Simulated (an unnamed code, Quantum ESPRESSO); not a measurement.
# Pt(111), 5 layers: capacitance across a vacuum gap, part 2 of 6

How does the Fermi level of Pt(111), 5 layers move as charge is added against a counter-electrode?

Quantum ESPRESSO 7.5; plane-wave DFT, PBE, GBRV ultrasoft pseudopotentials; geometry by the unnamed code with PAW datasets.

So far. Step 2 (Geometry from the unnamed code): The relaxation lowers the energy by 6 meV an atom. Held were the atoms numbered 1, 2 and 3; the forces quoted are those on the free ones.

### Step 3. Self-consistent run: charge -0.02 e

ESM with bc3 puts vacuum below and a metal electrode at the cell's upper end, z = c/2, which holds the counter charge and sets the zero of potential. tot_charge counts missing electrons, so a negative value adds electrons. The energies and forces that the log prints for charged cells are not used here.

Level of this step: plane-wave DFT, PBE, GBRV ultrasoft pseudopotentials (Quantum ESPRESSO 7.5).

Contents of q0.in:

```
&control
  prefix = 'q0'
  outdir = './out'
  pseudo_dir = './pseudo'
  calculation = 'scf'
  tprnfor = .true.
/
&system
  ibrav = 0
  nat = 5
  ntyp = 1
  ecutwfc = 40
  ecutrho = 200
  occupations = 'smearing'
  smearing = 'mv'
  degauss = 0.02
  assume_isolated = 'esm'
  esm_bc = 'bc3'
  tot_charge = -0.02
/
&electrons
  conv_thr = 1e-08
  mixing_beta = 0.4
  electron_maxstep = 120
  mixing_mode = 'local-TF'
/
ATOMIC_SPECIES
  Pt  195.0840  pt_pbe_v1.4.uspp.F.UPF
CELL_PARAMETERS angstrom
  2.77185858225975 0.00000000002887 0.00000000000000
  1.38592929110487 2.40049994794929 0.00000000000000
  0.00000000000000 0.00000000000000 24.05285222090000
ATOMIC_POSITIONS crystal
  Pt  0.666666666667 0.666666666667 -0.170140257770
  Pt  0.000000000000 0.000000000000 -0.076046923870
  Pt  0.333333333333 0.333333333333 0.018046410030
  Pt  0.666666666667 0.666666666667 0.114216027503
  Pt  -0.000000000000 0.000000000000 0.211715368730
K_POINTS automatic
  12 12 1 0 0 0
```

On the command line:

```
OMP_NUM_THREADS=1 mpirun -n 4 pw.x -nk 4 -in q0.in > q0.out
```

The program printed:

```text
Program PWSCF v.7.5 starts
[citation notice left out]

     Parallel version (MPI & OpenMP), running on       4 processor cores
     Number of MPI processes:                 4
     Threads/MPI process:                     1

     MPI processes distributed on     1 nodes
[...]
Current dimensions of program PWSCF are:
     Max number of different atomic species (ntypx) = 10
     Max number of k-points (npk) =  40000
     Max angular momentum in pseudopotentials (lmaxx) =  4
     Message from routine setup:
     using ibrav=0 with symmetry is DISCOURAGED, use correct ibrav instead

     K-points division:     npool     =       4
     Subspace diagonalization in iterative solution of the eigenvalue problem:
     a serial algorithm will be used

     G-vector sticks info
     --------------------
     sticks:   dense  smooth     PW     G-vecs:    dense   smooth      PW
     Sum         379     301     97                51667    37011    6825

     Using Slab Decomposition

     bravais-lattice index     =            0
     lattice parameter (alat)  =       5.2381  a.u.
     unit-cell volume          =    1080.0303 (a.u.)^3
     number of atoms/cell      =            5
     number of atomic types    =            1
     number of electrons       =        80.02
     number of Kohn-Sham states=           48
     kinetic-energy cutoff     =      40.0000  Ry
     charge density cutoff     =     200.0000  Ry
     scf convergence threshold =      1.0E-08
     mixing beta               =       0.4000
     number of iterations used =            8  local-TF  mixing
     Exchange-correlation=  SLA  PW   PBX  PBC
                           (   1   4   3   4   0   0   0)

     Effective Screening Medium Method
     =================================
     Boundary Conditions: Vacuum-Slab-Metal
     total charge in unit cell        =  -0.0200
     grid points for fit at edges     =        4

     celldm(1)=   5.238054  celldm(2)=   0.000000  celldm(3)=   0.000000
     celldm(4)=   0.000000  celldm(5)=   0.000000  celldm(6)=   0.000000

     crystal axes: (cart. coord. in units of alat)
               a(1) = (   1.000000   0.000000   0.000000 )
               a(2) = (   0.500000   0.866025   0.000000 )
               a(3) = (   0.000000   0.000000   8.677518 )

     reciprocal axes: (cart. coord. in units 2 pi/alat)
               b(1) = (  1.000000 -0.577350  0.000000 )
               b(2) = ( -0.000000  1.154701  0.000000 )
               b(3) = (  0.000000  0.000000  0.115240 )

     PseudoPot. # 1 for Pt read from file:
     ./pseudo/pt_pbe_v1.4.uspp.F.UPF
     Pseudo is Ultrasoft + core correction, Zval = 16.0
     Generated by new atomic code, or converted to UPF format
     Using radial grid of  985 points,  6 beta functions with:
                l(1) =   0
                l(2) =   0
                l(3) =   1
                l(4) =   1
                l(5) =   2
                l(6) =   2
     Q(r) pseudized with  8 coefficients,  rinner =    1.300   1.300   1.300
                                                       1.300   1.300

     atomic species   valence    mass     pseudopotential
     Pt               16.00   195.08400     Pt( 1.00)

      6 Sym. Ops. (no inversion) found

   Cartesian axes

     site n.     atom                  positions (alat units)
         1        Pt     tau(   1) = (   1.0000000   0.5773503  -1.4763951  )
         2        Pt     tau(   2) = (   0.0000000   0.0000000  -0.6598985  )
         3        Pt     tau(   3) = (   0.5000000   0.2886751   0.1565980  )
         4        Pt     tau(   4) = (   1.0000000   0.5773503   0.9911116  )
         5        Pt     tau(   5) = (   0.0000000   0.0000000   1.8371639  )

     number of k points=    19  Marzari-Vanderbilt smearing, width (Ry)=  0.0200
                       cart. coord. in units 2pi/alat
        k(    1) = (   0.0000000   0.0000000   0.0000000), wk =   0.0138889
        k(    2) = (  -0.0000000   0.0962250   0.0000000), wk =   0.0833333
        k(    3) = (  -0.0000000   0.1924501   0.0000000), wk =   0.0833333
        k(    4) = (  -0.0000000   0.2886751   0.0000000), wk =   0.0833333
        k(    5) = (  -0.0000000   0.3849002   0.0000000), wk =   0.0833333
        k(    6) = (  -0.0000000   0.4811252   0.0000000), wk =   0.0833333
        k(    7) = (   0.0000000  -0.5773503   0.0000000), wk =   0.0416667
        k(    8) = (   0.0833333   0.1443376   0.0000000), wk =   0.0833333
        k(    9) = (   0.0833333   0.2405626   0.0000000), wk =   0.1666667
        k(   10) = (   0.0833333   0.3367877   0.0000000), wk =   0.1666667
[...]
k(   19) = (   0.3333333  -0.5773503   0.0000000), wk =   0.0277778

     Dense  grid:    51667 G-vectors     FFT dimensions: (  24,  24, 216)

     Smooth grid:    37011 G-vectors     FFT dimensions: (  24,  24, 192)

     Initial potential from superposition of free atoms

     starting charge      77.4999, renormalised to      80.0200

     negative rho (up, down):  9.307E-01 0.000E+00
     Starting wfcs are   60 randomized atomic wfcs

     Self-consistent Calculation

     iteration #  1     ecut=    40.00 Ry     beta= 0.40
     Davidson diagonalization with overlap
     ethr =  1.00E-02,  avg # of iterations =  8.9

     negative rho (up, down):  9.012E-01 0.000E+00

     total energy              =   -1052.59579283 Ry
     estimated scf accuracy    <      30.82855180 Ry

     iteration #  2     ecut=    40.00 Ry     beta= 0.40
[...]
negative rho (up, down):  8.950E-01 0.000E+00

[...]
total energy              =   -1053.84424160 Ry
     estimated scf accuracy    <      68.82997255 Ry

     iteration #  3     ecut=    40.00 Ry     beta= 0.40
[...]
negative rho (up, down):  8.794E-01 0.000E+00

[...]
total energy              =   -1053.58286409 Ry
     estimated scf accuracy    <      20.40712916 Ry

     iteration #  4     ecut=    40.00 Ry     beta= 0.40
[...]
negative rho (up, down):  8.798E-01 0.000E+00

[...]
total energy              =   -1053.14262138 Ry
     estimated scf accuracy    <       3.05178525 Ry

     iteration #  5     ecut=    40.00 Ry     beta= 0.40
[...]
negative rho (up, down):  8.993E-01 0.000E+00

[...]
total energy              =   -1053.47324794 Ry
     estimated scf accuracy    <       1.31704063 Ry

     iteration # 11     ecut=    40.00 Ry     beta= 0.40
[...]
negative rho (up, down):  8.978E-01 0.000E+00

[...]
total energy              =   -1053.44855586 Ry
     estimated scf accuracy    <       0.07487978 Ry

     iteration # 12     ecut=    40.00 Ry     beta= 0.40
[...]
negative rho (up, down):  9.135E-01 0.000E+00

[...]
total energy              =   -1053.38309187 Ry
     estimated scf accuracy    <       0.81228449 Ry

     iteration # 13     ecut=    40.00 Ry     beta= 0.40
[...]
negative rho (up, down):  9.043E-01 0.000E+00

[...]
total energy              =   -1053.37631070 Ry
     estimated scf accuracy    <       0.13296614 Ry

     iteration # 14     ecut=    40.00 Ry     beta= 0.40
[...]
negative rho (up, down):  8.977E-01 0.000E+00

[...]
total energy              =   -1053.38412470 Ry
     estimated scf accuracy    <       0.05576449 Ry

[...]
iteration # 28     ecut=    40.00 Ry     beta= 0.40
[...]
negative rho (up, down):  8.617E-01 0.000E+00

[...]
total energy              =   -1053.38968237 Ry
     estimated scf accuracy    <       0.00000504 Ry

     iteration # 29     ecut=    40.00 Ry     beta= 0.40
[...]
negative rho (up, down):  8.617E-01 0.000E+00

[...]
total energy              =   -1053.38972981 Ry
     estimated scf accuracy    <       0.00000338 Ry

     iteration # 30     ecut=    40.00 Ry     beta= 0.40
[...]
negative rho (up, down):  8.616E-01 0.000E+00

[...]
total energy              =   -1053.38986387 Ry
     estimated scf accuracy    <       0.00000058 Ry

     iteration # 31     ecut=    40.00 Ry     beta= 0.40
[...]
negative rho (up, down):  8.616E-01 0.000E+00

[...]
total energy              =   -1053.38976803 Ry
     estimated scf accuracy    <       0.00000073 Ry

     iteration # 32     ecut=    40.00 Ry     beta= 0.40
[...]
negative rho (up, down):  8.616E-01 0.000E+00

[...]
total energy              =   -1053.38979043 Ry
     estimated scf accuracy    <       0.00000008 Ry

     iteration # 33     ecut=    40.00 Ry     beta= 0.40
[...]
negative rho (up, down):  8.616E-01 0.000E+00

[...]
total energy              =   -1053.38975934 Ry
     estimated scf accuracy    <       0.00000043 Ry

     iteration # 34     ecut=    40.00 Ry     beta= 0.40
[...]
negative rho (up, down):  8.616E-01 0.000E+00

[...]
total energy              =   -1053.38975609 Ry
     estimated scf accuracy    <       0.00000003 Ry

     iteration # 35     ecut=    40.00 Ry     beta= 0.40
[...]
negative rho (up, down):  8.616E-01 0.000E+00

[...]
End of self-consistent calculation

          k = 0.0000 0.0000 0.0000 (  4579 PWs)   bands (ev):

   -55.8159 -55.6038 -55.5046 -55.5046 -55.4583 -55.4320 -55.4320 -55.3560
   -55.3560 -55.0415 -55.0415 -54.9322 -54.9322 -54.9312 -54.7963 -12.5903
   -11.5690 -10.5396  -9.9486  -9.8014  -6.8165  -6.6882  -6.5415  -6.5415
    -6.4244  -6.4244  -6.2503  -6.2328  -6.2328  -5.9036  -5.9036  -5.7446
    -5.7446  -5.2525  -4.4670  -4.4670  -4.2316  -4.2316  -3.7524  -3.7524
    -3.1304  -3.1304  -3.0827  -2.8489  -2.8489  -2.4123   0.8653   2.3597

          k =-0.0000 0.0962 0.0000 (  4609 PWs)   bands (ev):

   -55.8089 -55.6070 -55.5241 -55.5112 -55.4683 -55.4467 -55.4378 -55.3797
   -55.3619 -55.0656 -55.0475 -54.9564 -54.9382 -54.9287 -54.7937 -12.3444
   -11.3289 -10.2970  -9.7158  -9.5608  -6.9717  -6.8734  -6.6935  -6.4275
    -6.3613  -6.3608  -6.2905  -6.2403  -6.0550  -5.9771  -5.8401  -5.7414
    -5.5767  -5.5757  -4.6523  -4.6162  -4.2110  -4.2091  -3.9974  -3.7791
    -3.7569  -3.2377  -3.1313  -2.8372  -2.0675  -1.2210   1.0486   2.5478

          k =-0.0000 0.1925 0.0000 (  4645 PWs)   bands (ev):

   -55.7905 -55.6348 -55.5607 -55.5292 -55.5251 -55.4619 -55.4534 -55.4357
   -55.3781 -55.1305 -55.0637 -55.0218 -54.9545 -54.9225 -54.7868 -11.6569
   -10.6797  -9.6675  -9.1233  -8.9362  -7.4624  -7.1460  -7.0552  -6.7663
    -6.5208  -6.3014  -6.1302  -6.0501  -5.9985  -5.8483  -5.7917  -5.5482
    -5.3534  -5.1190  -5.0840  -4.7100  -4.7091  -4.4427  -4.2232  -3.7691
    -3.7449  -3.1414  -2.8097  -2.5757  -1.0141   0.2998   1.5990   3.1127

          k =-0.0000 0.2887 0.0000 (  4619 PWs)   bands (ev):

   -55.7699 -55.7087 -55.6154 -55.5723 -55.5535 -55.5267 -55.4748 -55.4512
   -55.4000 -55.2172 -55.1096 -55.0858 -54.9767 -54.9144 -54.7776 -10.7201
    -9.9018  -9.1216  -8.6577  -8.3412  -8.0420  -7.4874  -7.2031  -7.0009
    -6.5969  -6.3309  -6.1972  -5.9427  -5.9104  -5.5956  -5.5014  -5.2788
    -5.0519  -4.8447  -4.7665  -4.4647  -4.3613  -4.2101  -3.9812  -3.7162
    -3.3742  -3.1624  -2.7792  -1.8767  -0.0651   1.7800   2.5203   3.8509

          k =-0.0000 0.3849 0.0000 (  4621 PWs)   bands (ev):

   -55.7995 -55.7664 -55.6771 -55.6239 -55.5776 -55.5576 -55.4961 -55.4553
   -55.4218 -55.3012 -55.1952 -55.1078 -54.9988 -54.9066 -54.7685  -9.9835
    -9.4635  -9.1212  -8.7652  -8.5107  -8.3407  -7.9007  -7.1551  -6.7721
    -6.4074  -6.2917  -6.0775  -6.0487  -5.3459  -5.3035  -4.8926  -4.7592
    -4.5310  -3.9915  -3.9474  -3.8542  -3.7404  -3.4962  -3.3139  -3.2451
    -3.0880  -2.9215  -2.7329  -1.1537   0.8131   3.0833   3.7616   4.7807

          k =-0.0000 0.4811 0.0000 (  4625 PWs)   bands (ev):

   -55.8611 -55.8060 -55.7186 -55.6381 -55.5952 -55.5713 -55.5118 -55.4591
   -55.4378 -55.3598 -55.2556 -55.1238 -55.0149 -54.9010 -54.7619  -9.7808
    -9.5214  -9.1471  -9.0379  -8.7422  -8.5102  -8.1808  -7.2813  -6.7721
    -6.6400  -6.2387  -5.8713  -5.5535  -5.4011  -4.5530  -4.4590  -3.9442
    -3.5313  -3.3618  -3.0586  -3.0308  -2.9081  -2.8438  -2.7037  -2.5093
    -2.4157  -2.2143  -2.0234  -0.2760   1.7309   3.1660   3.8722   4.5622

[...]
the Fermi energy is    -2.8293 ev

!    total energy              =   -1053.38975254 Ry
     estimated scf accuracy    <          9.9E-09 Ry
     smearing contrib. (-TS)   =      -0.00175640 Ry
     internal energy E=F+TS    =   -1053.38799614 Ry

     The total energy is F=E-TS. E is the sum of the following terms:
     one-electron contribution = -123816.16698707 Ry
     hartree contribution      =   61906.99657492 Ry
     xc contribution           =    -284.39175793 Ry
     ewald contribution        =   61140.17417394 Ry

     convergence has been achieved in  35 iterations

     negative rho (up, down):  8.616E-01 0.000E+00

     Forces acting on atoms (cartesian axes, Ry/au):

     atom    1 type  1   force =     0.00000000    0.00000000   -0.01935455
     atom    2 type  1   force =     0.00000000    0.00000000    0.00989676
     atom    3 type  1   force =     0.00000000    0.00000000    0.01210321
     atom    4 type  1   force =    -0.00000000   -0.00000000   -0.00127061
     atom    5 type  1   force =     0.00000000    0.00000000   -0.00109444

     Total force =     0.024937     Total SCF correction =     0.001084

[...]
=------------------------------------------------------------------------------=
   JOB DONE.
=------------------------------------------------------------------------------=
[...]
```

Hardware: 4 MPI ranks of Arm Neoverse V2, shared host.

This step gave:

| Property | Result |
| --- | --- |
| Fermi energy | -2.829 eV |
| vacuum line at the lower end of the cell, over the Fermi level | 5.673 eV |
| slope of the potential above | -0.5430 eV/Å |
| vacuum line at the upper end of the cell, over the Fermi level | 2.830 eV |

The potential energy, planar mean oscillates, so the rows of the table below give means over windows of 2.34 Å about each position, cut where the curve ends. Its maxima inside the range that stand out by 2 % of the span (Å: eV): -3.0: -0.290, -0.7: -0.535, 1.6: -0.0782, 3.9: 0.475, 7.2: 5.21. Its minima: -4.1: -25.1, -1.8: -25.3, 0.5: -25.4, 2.8: -25.3, 5.1: -25.0.

Electrostatic potential energy of an electron; zero at the Fermi level. The potential energy, planar mean by z; means over each step:

| z (Å) | potential energy, planar mean (eV) |
| --- | --- |
| -10.86 | 5.67 |
| -8.52 | 5.67 |
| -6.18 | 4.80 |
| -3.84 | -11.6 |
| -1.50 | -12.1 |
| 0.84 | -12.0 |
| 3.18 | -11.6 |
| 5.52 | -10.2 |
| 7.86 | 4.94 |
| 10.20 | 3.82 |

The run needed 35 iterations to bring the estimated error under 1e-08 Ry.

Inside the slab this potential holds the local part of the pseudopotentials, which can be repulsive at the nuclei; only its value in the vacuum has a meaning of its own.

Gauss's law asks for a slope of 180.95 q/A = -0.544 eV/Å in the gap; the run gives -0.543.

### Step 4. Self-consistent run: charge -0.01 e

The charge is stepped; where the run before has converged, its density is the start.

q1.in is the input of step 3 with these lines changed:

```diff
@@ -1,3 +1,3 @@
 &control
-  prefix = 'q0'
+  prefix = 'q1'
   outdir = './out'
@@ -18,3 +18,3 @@
   esm_bc = 'bc3'
-  tot_charge = -0.02
+  tot_charge = -0.01
 /
@@ -25,2 +25,3 @@
   mixing_mode = 'local-TF'
+  startingpot = 'file'
 /
```

On the command line:

```
cp -r out/q0.save out/q1.save
OMP_NUM_THREADS=1 mpirun -n 4 pw.x -nk 4 -in q1.in > q1.out
```

The program printed:

```text
[banner, memory and clock lines left out]
Program PWSCF v.7.5 starts
[...]
Message from routine setup:
[...]
number of electrons       =        80.01
     number of Kohn-Sham states=           48
     kinetic-energy cutoff     =      40.0000  Ry
     charge density cutoff     =     200.0000  Ry
[...]
number of k points=    19  Marzari-Vanderbilt smearing, width (Ry)=  0.0200
[...]
Dense  grid:    51667 G-vectors     FFT dimensions: (  24,  24, 216)
[...]
The initial density is read from file :
[...]
negative rho (up, down):  8.615E-01 0.000E+00
     Starting wfcs are   60 randomized atomic wfcs
[...]
negative rho (up, down):  8.624E-01 0.000E+00
[...]
estimated scf accuracy    <       9.76163328 Ry
[...]
negative rho (up, down):  8.624E-01 0.000E+00
[...]
estimated scf accuracy    <       1.68288731 Ry
[...]
negative rho (up, down):  8.624E-01 0.000E+00
[...]
estimated scf accuracy    <       0.03403625 Ry
[...]
negative rho (up, down):  8.622E-01 0.000E+00
[...]
estimated scf accuracy    <       0.00937793 Ry
[...]
negative rho (up, down):  8.617E-01 0.000E+00
[...]
estimated scf accuracy    <       0.00484070 Ry
[...]
negative rho (up, down):  8.613E-01 0.000E+00
[...]
estimated scf accuracy    <       0.00883051 Ry
[...]
negative rho (up, down):  8.610E-01 0.000E+00
[...]
estimated scf accuracy    <       0.01758449 Ry
[...]
negative rho (up, down):  8.610E-01 0.000E+00
[...]
estimated scf accuracy    <       0.00389161 Ry
[...]
negative rho (up, down):  8.612E-01 0.000E+00
[...]
estimated scf accuracy    <       0.00074215 Ry
[...]
negative rho (up, down):  8.612E-01 0.000E+00
[...]
estimated scf accuracy    <       0.00183322 Ry
[...]
negative rho (up, down):  8.612E-01 0.000E+00
[...]
estimated scf accuracy    <       0.00034667 Ry
[...]
negative rho (up, down):  8.612E-01 0.000E+00
[...]
estimated scf accuracy    <       0.00036926 Ry
[...]
negative rho (up, down):  8.613E-01 0.000E+00
[...]
estimated scf accuracy    <       0.00017277 Ry
[...]
negative rho (up, down):  8.615E-01 0.000E+00
[...]
estimated scf accuracy    <       0.00008884 Ry
[...]
negative rho (up, down):  8.616E-01 0.000E+00
[...]
estimated scf accuracy    <       0.00012640 Ry
[...]
negative rho (up, down):  8.616E-01 0.000E+00
[...]
estimated scf accuracy    <       0.00004149 Ry
[...]
negative rho (up, down):  8.616E-01 0.000E+00
[...]
estimated scf accuracy    <       0.00000086 Ry
[...]
negative rho (up, down):  8.616E-01 0.000E+00
[...]
estimated scf accuracy    <       0.00000075 Ry
[...]
negative rho (up, down):  8.616E-01 0.000E+00
[...]
estimated scf accuracy    <       0.00000027 Ry
[...]
negative rho (up, down):  8.616E-01 0.000E+00
[...]
estimated scf accuracy    <       0.00000033 Ry
[...]
negative rho (up, down):  8.616E-01 0.000E+00
[...]
estimated scf accuracy    <       0.00000048 Ry
[...]
negative rho (up, down):  8.616E-01 0.000E+00
[...]
estimated scf accuracy    <       0.00000041 Ry
[...]
negative rho (up, down):  8.616E-01 0.000E+00
[...]
estimated scf accuracy    <       0.00000064 Ry
[...]
negative rho (up, down):  8.616E-01 0.000E+00
[...]
estimated scf accuracy    <       0.00000155 Ry
[...]
negative rho (up, down):  8.616E-01 0.000E+00
[...]
estimated scf accuracy    <       0.00000102 Ry
[...]
negative rho (up, down):  8.616E-01 0.000E+00
[...]
estimated scf accuracy    <       0.00000019 Ry
[...]
negative rho (up, down):  8.616E-01 0.000E+00
[...]
estimated scf accuracy    <       0.00000006 Ry
[...]
negative rho (up, down):  8.616E-01 0.000E+00
[...]
estimated scf accuracy    <       0.00000003 Ry
[...]
negative rho (up, down):  8.617E-01 0.000E+00
[...]
the Fermi energy is    -4.2744 ev
!    total energy              =   -1053.38712457 Ry
     estimated scf accuracy    <          5.5E-09 Ry
     smearing contrib. (-TS)   =      -0.00175158 Ry
     internal energy E=F+TS    =   -1053.38537298 Ry
[...]
one-electron contribution = -123807.65788872 Ry
     hartree contribution      =   61898.48543675 Ry
     xc contribution           =    -284.38709494 Ry
     ewald contribution        =   61140.17417394 Ry
     convergence has been achieved in  29 iterations
     negative rho (up, down):  8.617E-01 0.000E+00
[...]
Total force =     0.024812     Total SCF correction =     0.000943
[...]
```

Read from the output:

* Fermi energy: -4.274 eV
* slope of the potential above: -0.2715 eV/Å
* vacuum line at the upper end of the cell, over the Fermi level: 4.275 eV

The electrode's potential over the Fermi level goes from 2.830 to 4.275 eV, the far face's from 5.673 to 5.673 eV.

(Part 2 of 6 ends here.)

[Logs are printed without paths, hosts, clocks, repeated set-up lines and the standing remarks that a program may print on its own settings, such as how far it seeks lower states.]

[Hosts, paths, dates, database ids (printed as entryN), source tags and the programs' standing remarks are cut or masked in the printed files.]

[Maps of the electrostatic potential energy from the unnamed code leave out the sawtooth potential of an applied field or a dipole correction, so their vacuum need not be flat; planar profiles and work functions include it.]
